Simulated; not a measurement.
**Simulated STM of Ga2Se2, 2 layers, AA'**

The cell holds 8 atoms: 4 Se and 4 Ga. Cell: a = 3.755 Å, b = 3.755 Å, c = 29.853 Å, α = 90.0°, β = 90.0°, γ = 120.0°. Vacuum lies along c.

```xyz
8
Lattice="3.7548 0.0000 0.0000 -1.8774 3.2517 0.0000 0.0000 0.0000 29.8526" Properties=species:S:1:pos:R:3
Se    0.0000    2.1678    8.5000
Ga    0.0000    0.0000    9.6569
Ga    0.0000    0.0000   12.0888
Se    0.0000    2.1678   13.2442
Se    0.0000    0.0000   16.6084
Ga    0.0000    2.1678   17.7638
Ga    0.0000    2.1678   20.1957
Se    0.0000    0.0000   21.3526
```

* method: plane-wave DFT, r2SCAN-D4, built-in PAW; Tersoff-Hamann images (and 1 further level or step)
* program: unnamed code
* settings of one run: cutoff 500 eV, 18×18×1 k-mesh, Fermi-Dirac occupations, smearing width 0.05 eV, surface Ga2Se2, 2 layers, AA', biases (-1.2, -2, -2.8, 1.2, 2, 2.8) V, heights (3.5) Å
* cost: 4 runs, 6.1 min in all on 4 threads of Arm Neoverse V1, shared host (the runs of this entry)
* notes: The program’s warnings: xc potential rough in thin density. Spin-orbit coupling is left out.
* ionisation energy, upper face: 5.72 eV
* filled states, sample bias -1.2 V, setpoint the mean density at 3.5 Å: corrugation 0.18 Å, highest over Se
* filled states, sample bias -2 V, setpoint the mean density at 3.5 Å: corrugation 0.30 Å, highest over Se
* filled states, sample bias -2.8 V, setpoint the mean density at 3.5 Å: corrugation 0.36 Å, highest over Se
* empty states, sample bias +1.2 V, setpoint the mean density at 3.5 Å: corrugation 0.18 Å, highest over Se
* empty states, sample bias +2 V, setpoint the mean density at 3.5 Å: corrugation 0.12 Å, highest over Se
* empty states, sample bias +2.8 V, setpoint the mean density at 3.5 Å: corrugation 0.053 Å, highest over Se

The bright spots lie over Se in the filled states and over Se in the empty states, with corrugations from 0.053 to 0.36 Å. Between 3 and 5 Å the density falls as exp(−2κz) with κ from 0.95 to 1.34 Å⁻¹, so the current drops by a factor of 6.7 to 15 per ångström.

[Logs are printed without paths, hosts, clocks, repeated set-up lines and the standing remarks that a program may print on its own settings, such as how far it seeks lower states.]

[Hosts, paths, dates, database ids (printed as entryN), source tags and the programs' standing remarks are cut or masked in the printed files.]
